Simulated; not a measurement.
# Na on Hf(0001): change of the work function, part 5 of 6

How does Na on the fcc site change the work function of Hf(0001) as the layer fills?

Plane-wave DFT, PBEsol, built-in PAW.

So far, work function, upper face (eV): step 2 (the clean slab) 4.38; step 4 (adsorbate added, k-mesh 6×6×1, coverage 0.25 ML) 2.26; step 6 (the slab at 0.25 ML, atoms frozen) 2.26; step 7 (the substrate of the 0.25 ML cell alone) 4.40; step 8 (the adsorbate layer of the 0.25 ML cell alone) 2.82.

## Step 10: A changed input

This step: plane-wave DFT, PBEsol, built-in PAW.

System of this step: Na/Hf(0001). The cell holds 17 atoms: 16 Hf and 1 Na. Cell: a = 6.400 Å, b = 6.400 Å, c = 28.503 Å, α = 90.0°, β = 90.0°, γ = 60.0°. Vacuum lies along c.

A run with a changed input: it repeats the earlier run at 0.25 ML with scf.occupations.width from 0.1 removed and scf.occupations.method from fermi_dirac to tetrahedron_uncorrected; its output block differs too.

input.yaml

```yaml
crystal:
  lattice:
    - [6.4, 0.0, 0.0]
    - [3.2, 5.5425625842, 0.0]
    - [0.0, 0.0, 28.5027885456]
  atoms:
    - { symbol: Hf, position: [0.3333333333, 0.3333333333, 0.3157585787] }
    - { symbol: Hf, position: [0.0, 0.0, 0.4045639247] }
    - { symbol: Hf, position: [0.3333333333, 0.3333333333, 0.4949859357] }
    - { symbol: Hf, position: [0.0, 0.0, 0.5766370113] }
    - { symbol: Hf, position: [0.3333333333, 0.8333333333, 0.3157585787] }
    - { symbol: Hf, position: [0.0, 0.5, 0.4045639247] }
    - { symbol: Hf, position: [0.3333333333, 0.8333333333, 0.4949859357] }
    - { symbol: Hf, position: [0.0, 0.5, 0.5766370113] }
    - { symbol: Hf, position: [0.8333333333, 0.3333333333, 0.3157585787] }
    - { symbol: Hf, position: [0.5, 0.0, 0.4045639247] }
    - { symbol: Hf, position: [0.8333333333, 0.3333333333, 0.4949859357] }
    - { symbol: Hf, position: [0.5, 0.0, 0.5766370113] }
    - { symbol: Hf, position: [0.8333333333, 0.8333333333, 0.3157585787] }
    - { symbol: Hf, position: [0.5, 0.5, 0.4045639247] }
    - { symbol: Hf, position: [0.8333333333, 0.8333333333, 0.4949859357] }
    - { symbol: Hf, position: [0.5, 0.5, 0.5766370113] }
    - { symbol: Na, position: [0.1666666667, 0.1666666667, 0.6842414213] }
kpoints:
  mp_grid: { grid: [6, 6, 1] }
hamiltonian:
  xc: pbesol
scf:
  occupations: { method: tetrahedron_uncorrected }
  convergence: { dr2_threshold: 1.0e-08 }
efield:
  axis: 3
  dipole_correction: true
  ramp_position: 0.97
  ramp_width: 0.06
relax:
  f_tol: 0.02
  max_steps: 60
  constraints: [{ sites: [0, 1, 4, 5, 8, 9, 12, 13] }]
output:
  bader: true
  dos: { projected: true, e_range: [-8, 4] }
  write_potential: true
  write_density: true
  volumetric_format: npy
```

Launch:

```
$ dft run input.yaml --threads 4 --pin off --max-ram 12288MiB --backend cpu --events-out ev --progress --plain --runs-dir out
```

Numbers of over 12 decimals in the logs are rounded to 6 here.

What it wrote:

```text
Warning: relax: with tetrahedron occupations the Hellmann–Feynman forces and the energy need not agree along the walk (scf.occupations.method in the input reference, under Limitations); prefer a smearing scheme for the relaxation and re-run the relaxed geometry with tetrahedron occupations for the final energies/DOS
band count auto-derived: 256 (N_el = 425.0; filled up to band 213; 255 by the electrons, moments and atoms)
[...]
Crystal: 17 atoms, lattice volume = 1011.062 Å³
Basis set: ecut = 420 eV, 19859 PW (Γ), exchange–correlation on 90×90×384 points (8 copies of the dense FFT grid, shifted against one another)
Bands: 256, of which v1, the nominal top of the filled ones, is band 213 counted from 1 (212 counted from 0)
Symmetry: 6 space group operations
[...]
k-points: 7 of 36 (time reversal used)
[...]
SCF iter   1: F=—  HF=-251036.278017 eV  |F-HF|=—  |Δ(HF+E_count)|=         —  Δρ=7.10e-3  dr2=1.10e1  ethr=1.77e-3  p=0.512 e·Å  D=9.17e-2 V/Å  ΔV_dip=-2.61 eV  dr2_dipole=8.24e-3  V_vac-E_F(+/−)=1.96/4.58 eV  ⟨swp⟩=5.6  Hψ=5244  notcnv=0  defer=180
[...]
SCF iter  25: F=-251035.950622 eV  HF=-251035.950622 eV  |F-HF|=2.01e-9  |Δ(HF+E_count)|=   1.04e-8  Δρ=1.32e-7  dr2=1.24e-9  ethr=2.35e-12  p=0.489 e·Å  D=8.74e-2 V/Å  ΔV_dip=-2.49 eV  dr2_dipole=4.87e-10  V_vac-E_F(+/−)=2.04/4.53 eV  ⟨swp⟩=6.7  Hψ=11169  notcnv=0
SCF 1 converged in 25 iterations: F = -251035.950622 eV  dr2 = 1.24e-9
[...]
relax step   1: F+E_penalty+E_count = -251035.95062155 eV  Δ(F+E_penalty+E_count) = +0.000e0 eV  max|allowed force component| = 3.992e-1 eV/Å  Δτ_max = 0.0000 Å  (25 SCF iters, accepted)
[...]
SCF iter  21: F=-251035.970015 eV  HF=-251035.970015 eV  |F-HF|=3.90e-9  |Δ(HF+E_count)|=   7.80e-9  Δρ=3.43e-7  dr2=3.54e-9  ethr=2.35e-12  p=0.470 e·Å  D=8.41e-2 V/Å  ΔV_dip=-2.40 eV  dr2_dipole=1.42e-11  V_vac-E_F(+/−)=2.14/4.53 eV  ⟨swp⟩=8.6  Hψ=12235  notcnv=0
SCF 2 converged in 21 iterations: F = -251035.970015 eV  dr2 = 3.54e-9
relax step   2: F+E_penalty+E_count = -251035.97001512 eV  Δ(F+E_penalty+E_count) = -1.939e-2 eV  max|allowed force component| = 4.279e-1 eV/Å  Δτ_max = 0.1432 Å  (21 SCF iters, accepted)
SCF iter   1: F=—  HF=-251036.021975 eV  |F-HF|=—  |Δ(HF+E_count)|=         —  Δρ=1.24e-3  dr2=1.83e-1  ethr=6.89e-4  p=0.470 e·Å  D=8.41e-2 V/Å  ΔV_dip=-2.40 eV  dr2_dipole=3.27e-2  V_vac-E_F(+/−)=2.15/4.54 eV  ⟨swp⟩=3.9  Hψ=2675  notcnv=0  defer=217
[...]
SCF iter  20: F=-251036.015318 eV  HF=-251036.015318 eV  |F-HF|=4.51e-9  |Δ(HF+E_count)|=   6.17e-9  Δρ=4.08e-7  dr2=5.46e-9  ethr=2.35e-12  p=0.454 e·Å  D=8.12e-2 V/Å  ΔV_dip=-2.31 eV  dr2_dipole=3.26e-10  V_vac-E_F(+/−)=2.22/4.54 eV  ⟨swp⟩=8.1  Hψ=12391  notcnv=0
SCF 3 converged in 20 iterations: F = -251036.015318 eV  dr2 = 5.46e-9
relax step   3: F+E_penalty+E_count = -251036.01531845 eV  Δ(F+E_penalty+E_count) = -4.530e-2 eV  max|allowed force component| = 9.732e-2 eV/Å  Δτ_max = 0.1234 Å  (20 SCF iters, accepted)
SCF iter   1: F=—  HF=-251036.018400 eV  |F-HF|=—  |Δ(HF+E_count)|=         —  Δρ=3.46e-4  dr2=3.28e-2  ethr=6.58e-5  p=0.454 e·Å  D=8.12e-2 V/Å  ΔV_dip=-2.31 eV  dr2_dipole=1.28e-2  V_vac-E_F(+/−)=2.22/4.54 eV  ⟨swp⟩=3.0  Hψ=2367  notcnv=0  defer=244
[...]
SCF iter  18: F=-251036.018135 eV  HF=-251036.018135 eV  |F-HF|=2.62e-10  |Δ(HF+E_count)|=   5.09e-9  Δρ=2.68e-7  dr2=1.68e-9  ethr=2.35e-12  p=0.443 e·Å  D=7.94e-2 V/Å  ΔV_dip=-2.26 eV  dr2_dipole=6.76e-11  V_vac-E_F(+/−)=2.27/4.54 eV  ⟨swp⟩=13.9  Hψ=14249  notcnv=0
SCF 4 converged in 18 iterations: F = -251036.018135 eV  dr2 = 1.68e-9
relax step   4: F+E_penalty+E_count = -251036.01813467 eV  Δ(F+E_penalty+E_count) = -2.816e-3 eV  max|allowed force component| = 1.338e-2 eV/Å  Δτ_max = 0.0557 Å  (18 SCF iters, accepted)
[...]
SCF converged after 18 iterations
Stability not checked: this state was not tested for a lower state beside it, because the mixer in use, unlike msr1, does not test its closes by its own steps (another_mixer; see scf.mixing.algorithm and scf.lower_state_search)
Free energy (F): -251036.018135 eV
[...]
Internal energy: -251036.017373 eV  (E = F + TS)
E sigma→0 (E₀):  -251036.018135 eV
Entropy (-TS):   -0.000762 eV (-0.045 meV/atom)
Fermi energy:    5.038098 eV
Dipole field:    D = 0.079355 V/Å  (p = 0.443393 e·Å, saw-weighted, corrected)
Work function:   Φ+ = 2.2738 eV   Φ− = 4.5356 eV
[...]
--- Forces (eV/Å), atoms counted from 1 ---
  atom   1  Hf    -0.01878475    -0.01084538     0.86578989
  atom   2  Hf     0.01797256     0.01037646    -0.86319007
  atom   3  Hf    -0.00355349    -0.00205161    -0.00328828
  atom   4  Hf     0.00062230     0.00035928    -0.00396901
  atom   5  Hf     0.00000000     0.02169077     0.86578989
  atom   6  Hf     0.00000000    -0.02075292    -0.86319007
  atom   7  Hf     0.00000000     0.00410322    -0.00328828
  atom   8  Hf     0.00000000    -0.00071857    -0.00396901
  atom   9  Hf     0.01878475    -0.01084538     0.86578989
  atom  10  Hf    -0.01797256     0.01037646    -0.86319007
  atom  11  Hf     0.00355349    -0.00205161    -0.00328828
  atom  12  Hf    -0.00062230     0.00035928    -0.00396901
  atom  13  Hf    -0.00000000     0.00000000     0.83174535
  atom  14  Hf    -0.00000000    -0.00000000    -0.83900528
  atom  15  Hf    -0.00000000     0.00000000    -0.00088930
  atom  16  Hf     0.00000000     0.00000000     0.00874485
  atom  17  Na    -0.00000000    -0.00000000     0.01337841
  max |Σ_I F_I| component: 1.60e-6 eV/Å
--- Band table (eV; the first three rows and the last of 7) ---
  k-point 0: bands = [... 209 lower, 5.1667, 5.4565, 5.5305, 5.5528, 5.5528, 5.7843, 6.0457, 6.0457, ... 39 higher]
  k-point 1: bands = [... 209 lower, 5.1316, 5.2516, 5.3609, 5.3987, 5.4021, 5.6099, 5.7678, 5.7705, ... 39 higher]
  k-point 2: bands = [... 209 lower, 4.8491, 4.8947, 5.0224, 5.0230, 5.0624, 5.1913, 5.3765, 5.3959, ... 39 higher]
  k-point 6: bands = [... 209 lower, 4.5748, 4.5975, 4.6045, 4.6149, 4.6267, 5.0001, 5.0418, 5.1757, ... 39 higher]
--- Relaxed structure (4 steps of the walk, 4 accepted, 0 SCFs on fresh bases) ---
  F+E_penalty+E_count = -251036.01813467 eV   max|allowed force component| = 1.338e-2 eV/Å
  atoms:
    - { symbol: Hf, position: [0.333333, 0.333333, 0.315759] }
    - { symbol: Hf, position: [2.66671216701714e-17, 2.66671216701714e-17, 0.404564] }
    - { symbol: Hf, position: [0.333886, 0.333886, 0.494969] }
    - { symbol: Hf, position: [-0.00191311, -0.00191311, 0.576706] }
    - { symbol: Hf, position: [0.333333, 0.833333, 0.315759] }
    - { symbol: Hf, position: [5.551115123125783e-17, 0.5, 0.404564] }
    - { symbol: Hf, position: [0.333886, 0.832228, 0.494969] }
    - { symbol: Hf, position: [-0.00191311, 0.503826, 0.576706] }
    - { symbol: Hf, position: [0.833333, 0.333333, 0.315759] }
    - { symbol: Hf, position: [0.5, 2.66671216701714e-17, 0.404564] }
    - { symbol: Hf, position: [0.832228, 0.333886, 0.494969] }
    - { symbol: Hf, position: [0.503826, -0.00191311, 0.576706] }
    - { symbol: Hf, position: [0.833333, 0.833333, 0.315759] }
    - { symbol: Hf, position: [0.5, 0.5, 0.404564] }
    - { symbol: Hf, position: [0.833333, 0.833333, 0.493446] }
    - { symbol: Hf, position: [0.5, 0.5, 0.578892] }
    - { symbol: Na, position: [0.166667, 0.166667, 0.675962] }
--- Bader charges: 17 sites ---
  site symbol  charge [e]  shift [e]
     0     Hf     -0.0641     0.0000
     1     Hf      0.0553     0.0000
     2     Hf      0.0999     0.0000
     3     Hf     -0.2895     0.0001
     4     Hf     -0.0641     0.0000
     5     Hf      0.0552     0.0000
     6     Hf      0.0999     0.0000
     7     Hf     -0.2895     0.0001
     8     Hf     -0.0640     0.0000
     9     Hf      0.0552     0.0000
    10     Hf      0.0999     0.0000
    11     Hf     -0.2895     0.0001
    12     Hf     -0.0550     0.0000
    13     Hf      0.0584     0.0000
    14     Hf      0.0771     0.0000
    15     Hf     -0.1376     0.0000
    16     Na      0.6524     0.0004
  estimated error of the sums over rays = 8.5e-4 e
```

It took 6.6 min on 4 threads of Arm Neoverse V2, shared host; peak memory 4.7 GiB.

Step by step:

| step | energy less that of the first step (eV) | largest force component (eV/Å) |
| --- | --- | --- |
| 1 | 0.0000 | 0.3992 |
| 2 | -0.0194 | 0.4279 |
| 3 | -0.0647 | 0.0973 |
| 4 | -0.0675 | 0.0134 |

Forces are held to the 6 operations that the run works with; a distortion that breaks them can't arise in this run.

The atoms that moved most (Å):

| atom | dx | dy | dz | length |
| --- | --- | --- | --- | --- |
| Na17 | 0.000 | 0.000 | -0.236 | 0.236 |
| Hf16 | 0.000 | 0.000 | 0.064 | 0.064 |
| Hf15 | 0.000 | 0.000 | -0.044 | 0.044 |
| Hf8 | 0.000 | 0.021 | 0.002 | 0.021 |
| Hf12 | 0.018 | -0.011 | 0.002 | 0.021 |
| Hf4 | -0.018 | -0.011 | 0.002 | 0.021 |
| Hf7 | 0.000 | -0.006 | 0.000 | 0.006 |
| Hf3 | 0.005 | 0.003 | 0.000 | 0.006 |

Final coordinates:

```cif
data_structure
_symmetry_space_group_name_H-M 'P 1'
_symmetry_Int_Tables_number 1
_cell_length_a 6.4000
_cell_length_b 6.4000
_cell_length_c 28.5028
_cell_angle_alpha 90.000
_cell_angle_beta 90.000
_cell_angle_gamma 60.000
_cell_volume 1011.06
loop_
_atom_site_label
_atom_site_type_symbol
_atom_site_fract_x
_atom_site_fract_y
_atom_site_fract_z
_atom_site_occupancy
Hf1 Hf 0.33333 0.33333 0.31576 1
Hf2 Hf 0.00000 0.00000 0.40456 1
Hf3 Hf 0.33389 0.33389 0.49497 1
Hf4 Hf 0.99809 0.99809 0.57671 1
Hf5 Hf 0.33333 0.83333 0.31576 1
Hf6 Hf 0.00000 0.50000 0.40456 1
Hf7 Hf 0.33389 0.83223 0.49497 1
Hf8 Hf 0.99809 0.50383 0.57671 1
Hf9 Hf 0.83333 0.33333 0.31576 1
Hf10 Hf 0.50000 0.00000 0.40456 1
Hf11 Hf 0.83223 0.33389 0.49497 1
Hf12 Hf 0.50383 0.99809 0.57671 1
Hf13 Hf 0.83333 0.83333 0.31576 1
Hf14 Hf 0.50000 0.50000 0.40456 1
Hf15 Hf 0.83333 0.83333 0.49345 1
Hf16 Hf 0.50000 0.50000 0.57889 1
Na17 Na 0.16667 0.16667 0.67596 1
```

This step gave:

```
work function, upper face      : 2.274 eV
work function, lower face      : 4.536 eV
dipole along the normal        : 0.4434 e·Å
step between the vacuum levels : -2.262 eV
```

The density of states has structure finer than the step of the table below, so its rows give means over 0.5 eV, whole bins alone (the curve runs from -8 to 1.98 eV). Peaks (eV: height): -1.17: 43.3, -0.93: 52.3, -0.78: 46.6, 0.00: 45.8, 0.57: 40.7, 1.02: 46.2, 1.08: 60.1.

Table of density of states by energy, zero at the Fermi level; means over each step:

energy (eV), density of states (states/eV a cell) and a bar:
```
     -7.5        0.0 
     -7.0        0.2 
     -6.5        1.0 #
     -6.0        1.4 #
     -5.5        2.5 ##
     -5.0        2.1 ##
     -4.5        4.4 ####
     -4.0        5.4 #####
     -3.5        8.1 ########
     -3.0       11.3 ###########
     -2.5       14.8 ###############
     -2.0       10.1 ##########
     -1.5       13.5 #############
     -1.0       27.6 ###########################
     -0.5       13.5 #############
      0.0       21.9 ######################
      0.5       24.6 ########################
      1.0       30.2 ##############################
      1.5       19.7 ####################
```

Projected DOS per atom over height of the atomic layer and energy from the Fermi level. Layers: Hf4 Hf4 Hf4 Hf4 Na from below.

Ten even steps from '0' (0.00 states/eV) to '9' (1.97 states/eV), each cell a mean:
```
56774
46782
87682
95570
95470
63240
89894
44460
23320
34530
33430
24430
12220
10010
11110
00000
00000
00000
00000
00000
00000
00000
```
Columns: height of the atomic layer (Å) from 9 to 19.3 (not evenly spaced); rows upwards: energy from the Fermi level (eV) from -7.96 to 1.95.

| quantity | this run | earlier run | difference |
| --- | --- | --- | --- |
| work function, upper face (eV) | 2.274 | 2.261 | 0.013 |
| work function, lower face (eV) | 4.536 | 4.453 | 0.083 |
| dipole along the normal (e·Å) | 0.4434 | 0.4296 | 0.014 |

What moves beyond 0.01 in its unit (for the dipole 0.5 % and 5e-5 e·Å): work function, lower face (+0.0827 eV), dipole along the normal (+0.0137 e·Å) and work function, upper face (+0.0126 eV).

(Continued in part 6 of 6.)

[Logs are printed without paths, hosts, clocks, repeated set-up lines and the standing remarks that a program may print on its own settings, such as how far it seeks lower states.]

[Hosts, paths, dates, database ids (printed as entryN), source tags and the programs' standing remarks are cut or masked in the printed files.]

[Maps of the electrostatic potential energy from the program leave out the sawtooth potential of an applied field or a dipole correction, so their vacuum need not be flat; planar profiles and work functions include it.]

[The density of states shown here was stored with 400 of the rows of the run's finer table, so its peaks can read low, often by over a quarter, or be missed, and its means over a window can be off by a tenth or more.]
